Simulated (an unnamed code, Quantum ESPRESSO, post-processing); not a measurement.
# Cd(0001), 4 layers, one monolayer of Na on fcc sites: capacitance across a vacuum gap, part 3 of 6

Aim: potential against charge for Cd(0001), 4 layers, one monolayer of Na on fcc sites facing a metal electrode, and the capacitance that follows.

Quantum ESPRESSO 7.5; plane-wave DFT, PBE, GBRV ultrasoft pseudopotentials; geometry by the unnamed code with PAW datasets.

So far. Step 3 (Ground state: charge -0.0231 e): Gauss's law asks for a slope of 180.95 q/A = -0.544 eV/Å in the gap; the run gives -0.542. Step 4 (SCF with pw.x: charge -0.0115 e): The electrode's potential over the Fermi level goes from 0.953 to 2.084 eV, the far face's from 3.817 to 3.811 eV.

**5. Self-consistent run**

q2.in reads:

```
&control
  prefix = 'q2'
  outdir = './out'
  pseudo_dir = './pseudo'
  calculation = 'scf'
  tprnfor = .true.
/
&system
  ibrav = 0
  nat = 5
  ntyp = 2
  ecutwfc = 40
  ecutrho = 200
  occupations = 'smearing'
  smearing = 'mv'
  degauss = 0.02
  assume_isolated = 'esm'
  esm_bc = 'bc3'
  tot_charge = 0.0
/
&electrons
  conv_thr = 1e-08
  mixing_beta = 0.4
  electron_maxstep = 120
  mixing_mode = 'local-TF'
  startingpot = 'file'
/
ATOMIC_SPECIES
  Cd  112.4140  cd_pbe_v1.uspp.F.UPF
  Na  22.9898  na_pbe_v1.5.uspp.F.UPF
CELL_PARAMETERS angstrom
  2.98000000001292 0.00000000000000 0.00000000000000
  1.49000000000646 2.58075570328881 0.00000000000000
  0.00000000000000 0.00000000000000 26.43042000000000
ATOMIC_POSITIONS crystal
  Cd  0.666666666667 0.666666666667 -0.193431168878
  Cd  -0.000000000000 -0.000000000000 -0.087108984078
  Cd  0.666666666667 0.666666666667 0.024482020525
  Cd  -0.000000000000 -0.000000000000 0.133933267981
  Na  0.333333333333 0.333333333333 0.247202542924
K_POINTS automatic
  12 12 1 0 0 0
```

Command:

```console
$ cp -r out/q1.save out/q2.save
$ OMP_NUM_THREADS=1 mpirun -n 4 pw.x -nk 4 -in q2.in > q2.out
```

Log:

```text
[banner, memory and clock lines left out]
Program PWSCF v.7.5 starts
[...]
Message from routine setup:
[...]
number of electrons       =        57.00
     number of Kohn-Sham states=           35
     kinetic-energy cutoff     =      40.0000  Ry
     charge density cutoff     =     200.0000  Ry
[...]
number of k points=    19  Marzari-Vanderbilt smearing, width (Ry)=  0.0200
[...]
Dense  grid:    65541 G-vectors     FFT dimensions: (  25,  25, 225)
[...]
The initial density is read from file :
[...]
negative rho (up, down):  8.926E-02 0.000E+00
     Starting wfcs are   41 randomized atomic wfcs
[...]
negative rho (up, down):  8.973E-02 0.000E+00
[...]
estimated scf accuracy    <       0.62484812 Ry
[...]
negative rho (up, down):  9.033E-02 0.000E+00
[...]
estimated scf accuracy    <       0.27050274 Ry
[...]
negative rho (up, down):  8.945E-02 0.000E+00
[...]
estimated scf accuracy    <       0.00229639 Ry
[...]
negative rho (up, down):  8.885E-02 0.000E+00
[...]
estimated scf accuracy    <       0.00811098 Ry
[...]
negative rho (up, down):  8.883E-02 0.000E+00
[...]
estimated scf accuracy    <       0.00494525 Ry
[...]
negative rho (up, down):  8.912E-02 0.000E+00
[...]
estimated scf accuracy    <       0.00740543 Ry
[...]
negative rho (up, down):  8.902E-02 0.000E+00
[...]
estimated scf accuracy    <       0.00036381 Ry
[...]
negative rho (up, down):  8.903E-02 0.000E+00
[...]
estimated scf accuracy    <       0.00018380 Ry
[...]
negative rho (up, down):  8.911E-02 0.000E+00
[...]
estimated scf accuracy    <       0.00007682 Ry
[...]
negative rho (up, down):  8.923E-02 0.000E+00
[...]
estimated scf accuracy    <       0.00003970 Ry
[...]
negative rho (up, down):  8.923E-02 0.000E+00
[...]
estimated scf accuracy    <       0.00002638 Ry
[...]
negative rho (up, down):  8.926E-02 0.000E+00
[...]
estimated scf accuracy    <       0.00001211 Ry
[...]
negative rho (up, down):  8.926E-02 0.000E+00
[...]
estimated scf accuracy    <       0.00001055 Ry
[...]
negative rho (up, down):  8.926E-02 0.000E+00
[...]
estimated scf accuracy    <       0.00000331 Ry
[...]
negative rho (up, down):  8.925E-02 0.000E+00
[...]
estimated scf accuracy    <       0.00000320 Ry
[...]
negative rho (up, down):  8.928E-02 0.000E+00
[...]
estimated scf accuracy    <       0.00000051 Ry
[...]
negative rho (up, down):  8.927E-02 0.000E+00
[...]
estimated scf accuracy    <       0.00000031 Ry
[...]
negative rho (up, down):  8.927E-02 0.000E+00
[...]
estimated scf accuracy    <       0.00000009 Ry
[...]
negative rho (up, down):  8.928E-02 0.000E+00
[...]
estimated scf accuracy    <       0.00000005 Ry
[...]
negative rho (up, down):  8.928E-02 0.000E+00
[...]
the Fermi energy is    -3.2683 ev
!    total energy              =    -554.20627692 Ry
     estimated scf accuracy    <          7.2E-09 Ry
     smearing contrib. (-TS)   =       0.00005904 Ry
     internal energy E=F+TS    =    -554.20633596 Ry
[...]
one-electron contribution =  -59413.71796985 Ry
     hartree contribution      =   29728.25579279 Ry
     xc contribution           =    -171.80971977 Ry
     ewald contribution        =   29303.06556087 Ry
     convergence has been achieved in  20 iterations
     negative rho (up, down):  8.928E-02 0.000E+00
[...]
Total force =     0.007579     Total SCF correction =     0.000364
[...]
```

This step gave:

| Item | Value |
| --- | --- |
| Fermi energy | -3.268 eV |
| vacuum line at the lower end of the cell, over the Fermi level | 3.813 eV |
| slope of the potential above | -1.12e-4 eV/Å |
| vacuum line at the upper end of the cell, over the Fermi level | 3.268 eV |

The run needed 20 iterations to bring the estimated error under 1e-08 Ry.

The electrode's potential over the Fermi level goes from 2.084 to 3.268 eV, the far face's from 3.811 to 3.813 eV.

**6. Self-consistent run: charge 0.0115 e**

q3.in is the input of step 5 with these lines changed:

```diff
@@ -1,3 +1,3 @@
 &control
-  prefix = 'q2'
+  prefix = 'q3'
   outdir = './out'
@@ -18,3 +18,3 @@
   esm_bc = 'bc3'
-  tot_charge = 0.0
+  tot_charge = 0.0115
 /
```

Command:

```console
$ cp -r out/q2.save out/q3.save
$ OMP_NUM_THREADS=1 mpirun -n 4 pw.x -nk 4 -in q3.in > q3.out
```

Log:

```text
[banner, memory and clock lines left out]
Program PWSCF v.7.5 starts
[...]
Message from routine setup:
[...]
number of electrons       =        56.99
     number of Kohn-Sham states=           34
     kinetic-energy cutoff     =      40.0000  Ry
     charge density cutoff     =     200.0000  Ry
[...]
number of k points=    19  Marzari-Vanderbilt smearing, width (Ry)=  0.0200
[...]
Dense  grid:    65541 G-vectors     FFT dimensions: (  25,  25, 225)
[...]
The initial density is read from file :
[...]
negative rho (up, down):  8.927E-02 0.000E+00
     Starting wfcs are   41 randomized atomic wfcs
[...]
negative rho (up, down):  8.973E-02 0.000E+00
[...]
estimated scf accuracy    <       0.61178003 Ry
[...]
negative rho (up, down):  9.039E-02 0.000E+00
[...]
estimated scf accuracy    <       0.26887157 Ry
[...]
negative rho (up, down):  8.951E-02 0.000E+00
[...]
estimated scf accuracy    <       0.00229716 Ry
[...]
negative rho (up, down):  8.887E-02 0.000E+00
[...]
estimated scf accuracy    <       0.00808758 Ry
[...]
negative rho (up, down):  8.882E-02 0.000E+00
[...]
estimated scf accuracy    <       0.00430025 Ry
[...]
negative rho (up, down):  8.910E-02 0.000E+00
[...]
estimated scf accuracy    <       0.00694489 Ry
[...]
negative rho (up, down):  8.902E-02 0.000E+00
[...]
estimated scf accuracy    <       0.00019768 Ry
[...]
negative rho (up, down):  8.902E-02 0.000E+00
[...]
estimated scf accuracy    <       0.00014772 Ry
[...]
negative rho (up, down):  8.901E-02 0.000E+00
[...]
estimated scf accuracy    <       0.00014581 Ry
[...]
negative rho (up, down):  8.910E-02 0.000E+00
[...]
estimated scf accuracy    <       0.00011332 Ry
[...]
negative rho (up, down):  8.915E-02 0.000E+00
[...]
estimated scf accuracy    <       0.00010360 Ry
[...]
negative rho (up, down):  8.924E-02 0.000E+00
[...]
estimated scf accuracy    <       0.00016576 Ry
[...]
negative rho (up, down):  8.920E-02 0.000E+00
[...]
estimated scf accuracy    <       0.00063569 Ry
[...]
negative rho (up, down):  8.923E-02 0.000E+00
[...]
estimated scf accuracy    <       0.00069141 Ry
[...]
negative rho (up, down):  8.919E-02 0.000E+00
[...]
estimated scf accuracy    <       0.00030300 Ry
[...]
negative rho (up, down):  8.922E-02 0.000E+00
[...]
estimated scf accuracy    <       0.00038279 Ry
[...]
negative rho (up, down):  8.926E-02 0.000E+00
[...]
estimated scf accuracy    <       0.00024154 Ry
[...]
negative rho (up, down):  8.921E-02 0.000E+00
[...]
estimated scf accuracy    <       0.00041272 Ry
[...]
negative rho (up, down):  8.917E-02 0.000E+00
[...]
estimated scf accuracy    <       0.00028754 Ry
[...]
negative rho (up, down):  8.929E-02 0.000E+00
[...]
estimated scf accuracy    <       0.00017486 Ry
[...]
negative rho (up, down):  8.921E-02 0.000E+00
[...]
estimated scf accuracy    <       0.00000474 Ry
[...]
negative rho (up, down):  8.923E-02 0.000E+00
[...]
estimated scf accuracy    <       0.00000207 Ry
[...]
negative rho (up, down):  8.926E-02 0.000E+00
[...]
estimated scf accuracy    <       0.00000104 Ry
[...]
negative rho (up, down):  8.928E-02 0.000E+00
[...]
estimated scf accuracy    <       0.00000018 Ry
[...]
negative rho (up, down):  8.928E-02 0.000E+00
[...]
estimated scf accuracy    <       0.00000010 Ry
[...]
negative rho (up, down):  8.929E-02 0.000E+00
[...]
estimated scf accuracy    <       0.00000005 Ry
[...]
negative rho (up, down):  8.929E-02 0.000E+00
[...]
the Fermi energy is    -4.4960 ev
!    total energy              =    -554.20273078 Ry
     estimated scf accuracy    <          6.2E-09 Ry
     smearing contrib. (-TS)   =       0.00010526 Ry
     internal energy E=F+TS    =    -554.20283604 Ry
[...]
one-electron contribution =  -59408.56726646 Ry
     hartree contribution      =   29723.10538112 Ry
     xc contribution           =    -171.80651157 Ry
     ewald contribution        =   29303.06556087 Ry
     convergence has been achieved in  27 iterations
     negative rho (up, down):  8.929E-02 0.000E+00
[...]
Total force =     0.007419     Total SCF correction =     0.000484
[...]
```

Numbers from this step:

* Fermi energy: -4.496 eV
* vacuum line at the lower end of the cell, over the Fermi level: 3.809 eV
* slope of the potential above: 0.2701 eV/Å
* vacuum line at the upper end of the cell, over the Fermi level: 4.496 eV

The electrode's potential over the Fermi level goes from 3.268 to 4.496 eV, the far face's from 3.813 to 3.809 eV.

**7. Self-consistent run: charge 0.0231 e**

q4.in is the input of step 6 with these lines changed:

```diff
@@ -1,3 +1,3 @@
 &control
-  prefix = 'q3'
+  prefix = 'q4'
   outdir = './out'
@@ -18,3 +18,3 @@
   esm_bc = 'bc3'
-  tot_charge = 0.0115
+  tot_charge = 0.0231
 /
```

Command:

```console
$ cp -r out/q3.save out/q4.save
$ OMP_NUM_THREADS=1 mpirun -n 4 pw.x -nk 4 -in q4.in > q4.out
```

Log:

```text
[banner, memory and clock lines left out]
Program PWSCF v.7.5 starts
[...]
Message from routine setup:
[...]
number of electrons       =        56.98
     number of Kohn-Sham states=           34
     kinetic-energy cutoff     =      40.0000  Ry
     charge density cutoff     =     200.0000  Ry
[...]
number of k points=    19  Marzari-Vanderbilt smearing, width (Ry)=  0.0200
[...]
Dense  grid:    65541 G-vectors     FFT dimensions: (  25,  25, 225)
[...]
The initial density is read from file :
[...]
negative rho (up, down):  8.927E-02 0.000E+00
     Starting wfcs are   41 randomized atomic wfcs
[...]
negative rho (up, down):  8.976E-02 0.000E+00
[...]
estimated scf accuracy    <       0.61714494 Ry
[...]
negative rho (up, down):  9.050E-02 0.000E+00
[...]
estimated scf accuracy    <       0.27651511 Ry
[...]
negative rho (up, down):  8.962E-02 0.000E+00
[...]
estimated scf accuracy    <       0.00231537 Ry
[...]
negative rho (up, down):  8.889E-02 0.000E+00
[...]
estimated scf accuracy    <       0.00766307 Ry
[...]
negative rho (up, down):  8.883E-02 0.000E+00
[...]
estimated scf accuracy    <       0.00436270 Ry
[...]
negative rho (up, down):  8.908E-02 0.000E+00
[...]
estimated scf accuracy    <       0.00664620 Ry
[...]
negative rho (up, down):  8.901E-02 0.000E+00
[...]
estimated scf accuracy    <       0.00010494 Ry
[...]
negative rho (up, down):  8.901E-02 0.000E+00
[...]
estimated scf accuracy    <       0.00011793 Ry
[...]
negative rho (up, down):  8.905E-02 0.000E+00
[...]
estimated scf accuracy    <       0.00013065 Ry
[...]
negative rho (up, down):  8.920E-02 0.000E+00
[...]
estimated scf accuracy    <       0.00005168 Ry
[...]
negative rho (up, down):  8.929E-02 0.000E+00
[...]
estimated scf accuracy    <       0.00001655 Ry
[...]
negative rho (up, down):  8.924E-02 0.000E+00
[...]
estimated scf accuracy    <       0.00005946 Ry
[...]
negative rho (up, down):  8.919E-02 0.000E+00
[...]
estimated scf accuracy    <       0.00002702 Ry
[...]
negative rho (up, down):  8.928E-02 0.000E+00
[...]
estimated scf accuracy    <       0.00000843 Ry
[...]
negative rho (up, down):  8.927E-02 0.000E+00
[...]
estimated scf accuracy    <       0.00000211 Ry
[...]
negative rho (up, down):  8.927E-02 0.000E+00
[...]
estimated scf accuracy    <       0.00001042 Ry
[...]
negative rho (up, down):  8.928E-02 0.000E+00
[...]
estimated scf accuracy    <       0.00000094 Ry
[...]
negative rho (up, down):  8.928E-02 0.000E+00
[...]
estimated scf accuracy    <       0.00000020 Ry
[...]
negative rho (up, down):  8.928E-02 0.000E+00
[...]
estimated scf accuracy    <       0.00000011 Ry
[...]
negative rho (up, down):  8.929E-02 0.000E+00
[...]
estimated scf accuracy    <       0.00000003 Ry
[...]
negative rho (up, down):  8.929E-02 0.000E+00
[...]
estimated scf accuracy    <       0.00000013 Ry
[...]
negative rho (up, down):  8.929E-02 0.000E+00
[...]
estimated scf accuracy    <       0.00000002 Ry
[...]
negative rho (up, down):  8.929E-02 0.000E+00
[...]
the Fermi energy is    -5.7687 ev
!    total energy              =    -554.19824365 Ry
     estimated scf accuracy    <          4.4E-09 Ry
     smearing contrib. (-TS)   =       0.00014554 Ry
     internal energy E=F+TS    =    -554.19838919 Ry
[...]
one-electron contribution =  -59403.23573033 Ry
     hartree contribution      =   29717.77497104 Ry
     xc contribution           =    -171.80319076 Ry
     ewald contribution        =   29303.06556087 Ry
     convergence has been achieved in  23 iterations
     negative rho (up, down):  8.929E-02 0.000E+00
[...]
Total force =     0.007740     Total SCF correction =     0.000233
[...]
```

This step gave:

* Fermi energy: -5.769 eV
* vacuum line at the lower end of the cell, over the Fermi level: 3.806 eV
* slope of the potential above: 0.5427 eV/Å
* vacuum line at the upper end of the cell, over the Fermi level: 5.768 eV

The electrode's potential over the Fermi level goes from 4.496 to 5.768 eV, the far face's from 3.809 to 3.806 eV.

**8. Ground state: charge 0.0461 e**

q5.in is the input of step 7 with these lines changed:

```diff
@@ -1,3 +1,3 @@
 &control
-  prefix = 'q4'
+  prefix = 'q5'
   outdir = './out'
@@ -18,3 +18,3 @@
   esm_bc = 'bc3'
-  tot_charge = 0.0231
+  tot_charge = 0.0461
 /
```

Command:

```console
$ cp -r out/q4.save out/q5.save
$ OMP_NUM_THREADS=1 mpirun -n 4 pw.x -nk 4 -in q5.in > q5.out
```

Log:

```text
[banner, memory and clock lines left out]
Program PWSCF v.7.5 starts
[...]
Message from routine setup:
[...]
number of electrons       =        56.95
     number of Kohn-Sham states=           34
     kinetic-energy cutoff     =      40.0000  Ry
     charge density cutoff     =     200.0000  Ry
[...]
number of k points=    19  Marzari-Vanderbilt smearing, width (Ry)=  0.0200
[...]
Dense  grid:    65541 G-vectors     FFT dimensions: (  25,  25, 225)
[...]
The initial density is read from file :
[...]
negative rho (up, down):  8.926E-02 0.000E+00
     Starting wfcs are   41 randomized atomic wfcs
[...]
negative rho (up, down):  9.075E-02 0.000E+00
[...]
estimated scf accuracy    <       2.51744315 Ry
[...]
negative rho (up, down):  9.397E-02 0.000E+00
[...]
estimated scf accuracy    <       1.33992704 Ry
[...]
negative rho (up, down):  9.148E-02 0.000E+00
[...]
estimated scf accuracy    <       0.02035976 Ry
[...]
negative rho (up, down):  8.890E-02 0.000E+00
[...]
estimated scf accuracy    <       0.01954225 Ry
[...]
negative rho (up, down):  8.872E-02 0.000E+00
[...]
estimated scf accuracy    <       0.00633196 Ry
[...]
negative rho (up, down):  8.902E-02 0.000E+00
[...]
estimated scf accuracy    <       0.00613811 Ry
[...]
negative rho (up, down):  8.971E-02 0.000E+00
[...]
estimated scf accuracy    <       0.00187557 Ry
[...]
negative rho (up, down):  8.894E-02 0.000E+00
[...]
estimated scf accuracy    <       0.00141646 Ry
[...]
negative rho (up, down):  8.882E-02 0.000E+00
[...]
estimated scf accuracy    <       0.00082920 Ry
[...]
negative rho (up, down):  8.923E-02 0.000E+00
[...]
estimated scf accuracy    <       0.00010028 Ry
[...]
negative rho (up, down):  8.942E-02 0.000E+00
[...]
estimated scf accuracy    <       0.00005575 Ry
[...]
negative rho (up, down):  8.950E-02 0.000E+00
[...]
estimated scf accuracy    <       0.00011505 Ry
[...]
negative rho (up, down):  8.927E-02 0.000E+00
[...]
estimated scf accuracy    <       0.00002456 Ry
[...]
negative rho (up, down):  8.923E-02 0.000E+00
[...]
estimated scf accuracy    <       0.00001545 Ry
[...]
negative rho (up, down):  8.927E-02 0.000E+00
[...]
estimated scf accuracy    <       0.00000065 Ry
[...]
negative rho (up, down):  8.926E-02 0.000E+00
[...]
estimated scf accuracy    <       0.00000038 Ry
[...]
negative rho (up, down):  8.928E-02 0.000E+00
[...]
estimated scf accuracy    <       0.00000034 Ry
[...]
negative rho (up, down):  8.929E-02 0.000E+00
[...]
estimated scf accuracy    <       0.00000010 Ry
[...]
negative rho (up, down):  8.929E-02 0.000E+00
[...]
estimated scf accuracy    <       0.00000002 Ry
[...]
negative rho (up, down):  8.929E-02 0.000E+00
[...]
estimated scf accuracy    <       0.00000001 Ry
[...]
negative rho (up, down):  8.930E-02 0.000E+00
[...]
the Fermi energy is    -8.3700 ev
!    total energy              =    -554.18623582 Ry
     estimated scf accuracy    <          3.8E-09 Ry
     smearing contrib. (-TS)   =       0.00019479 Ry
     internal energy E=F+TS    =    -554.18643061 Ry
[...]
one-electron contribution =  -59392.35421817 Ry
     hartree contribution      =   29706.89817409 Ry
     xc contribution           =    -171.79594740 Ry
     ewald contribution        =   29303.06556087 Ry
     convergence has been achieved in  21 iterations
     negative rho (up, down):  8.930E-02 0.000E+00
[...]
Total force =     0.007660     Total SCF correction =     0.000471
[...]
```

This step gave:

| Property | Result |
| --- | --- |
| Fermi energy | -8.37 eV |
| vacuum line at the lower end of the cell, over the Fermi level | 3.815 eV |
| slope of the potential above | 1.083 eV/Å |
| vacuum line at the upper end of the cell, over the Fermi level | 8.369 eV |

The electrode's potential over the Fermi level goes from 5.768 to 8.369 eV, the far face's from 3.806 to 3.815 eV.

Gauss's law asks for a slope of 180.95 q/A = 1.085 eV/Å in the gap; the run gives 1.083.

Each curve counts from the Fermi level of its own run.

The potential energy (potential at -0.0231 e) oscillates, so the rows of the table below give means over windows of 1 Å about each position, cut where the curve ends. Its maxima inside the range that stand out by 2 % of the span (Å: eV): -3.8: 1.14, -0.8: 1.62, 2.1: 1.41, 5.0: 1.50, 6.6: 36.6, 9.1: 2.86. Its minima: -5.0: -13.9, -2.4: -14.0, 0.6: -14.1, 3.5: -14.2, 5.8: -1.01, 7.3: -1.06.

The runs together. Table of potential energy by z; means over each step:

```tsv
z (Å)	potential at -0.0231 e (eV)	potential at -0.0115 e (eV)	potential at 0 e (eV)	potential at 0.0115 e (eV)	potential at 0.0231 e (eV)	potential at 0.0461 e (eV)
-13	3.82	3.81	3.81	3.81	3.81	3.82
-12	3.82	3.81	3.81	3.81	3.81	3.82
-11	3.82	3.81	3.81	3.81	3.81	3.82
-10	3.82	3.81	3.81	3.81	3.81	3.82
-9	3.81	3.81	3.81	3.80	3.80	3.81
-8	3.77	3.76	3.77	3.76	3.76	3.77
-7	3.26	3.25	3.26	3.25	3.25	3.26
-6	-2.86	-2.86	-2.86	-2.86	-2.87	-2.86
-5	-11.9	-11.9	-11.9	-11.9	-11.9	-11.9
-4	-1.06	-1.06	-1.06	-1.06	-1.06	-1.05
-3	-5.72	-5.72	-5.72	-5.72	-5.72	-5.71
-2	-10.7	-10.7	-10.7	-10.7	-10.7	-10.7
-1	0.419	0.417	0.420	0.418	0.418	0.424
0	-6.50	-6.50	-6.50	-6.50	-6.50	-6.50
1	-10.3	-10.3	-10.3	-10.3	-10.3	-10.3
2	0.398	0.394	0.395	0.393	0.394	0.397
3	-8.11	-8.11	-8.11	-8.11	-8.11	-8.10
4	-9.06	-9.06	-9.06	-9.06	-9.06	-9.05
5	0.866	0.866	0.867	0.869	0.873	0.882
6	13.2	13.2	13.3	13.3	13.3	13.3
7	15.6	15.6	15.6	15.6	15.6	15.6
8	1.60	1.59	1.59	1.59	1.60	1.64
9	2.80	2.89	3.00	3.14	3.30	3.68
10	2.61	2.90	3.23	3.60	4.01	4.88
11	2.14	2.68	3.26	3.89	4.56	5.97
12	1.61	2.41	3.27	4.17	5.11	7.05
13	1.16	2.19	3.27	4.39	5.56	7.95
```

**9. Potential against charge, and the capacitance**

This step gave:

| Item | Value |
| --- | --- |
| mean capacitance (straight-line fit) | 1.938 μF/cm² |
| effective gap ε₀/C | 4.568 Å |

Table of electrode's potential less the Fermi level by charge of the slab:

```tsv
charge of the slab (1e13 e/cm²)	electrode's potential less the Fermi level (eV)
-3.00	0.953
-1.50	2.08
0.00	3.27
1.50	4.50
3.00	5.77
5.99	8.37
```

Differential capacitance against charge of the slab:

```tsv
charge of the slab (1e13 e/cm²)	differential capacitance (μF/cm²)
-2.25	2.14
-0.75	2.02
0.75	1.95
2.25	1.90
4.50	1.84
```

(Part 3 of 6 ends here.)

[Logs are printed without paths, hosts, clocks, repeated set-up lines and the standing remarks that a program may print on its own settings, such as how far it seeks lower states.]

[Hosts, paths, dates, database ids (printed as entryN), source tags and the programs' standing remarks are cut or masked in the printed files.]

[Maps of the electrostatic potential energy from the unnamed code leave out the sawtooth potential of an applied field or a dipole correction, so their vacuum need not be flat; planar profiles and work functions include it.]
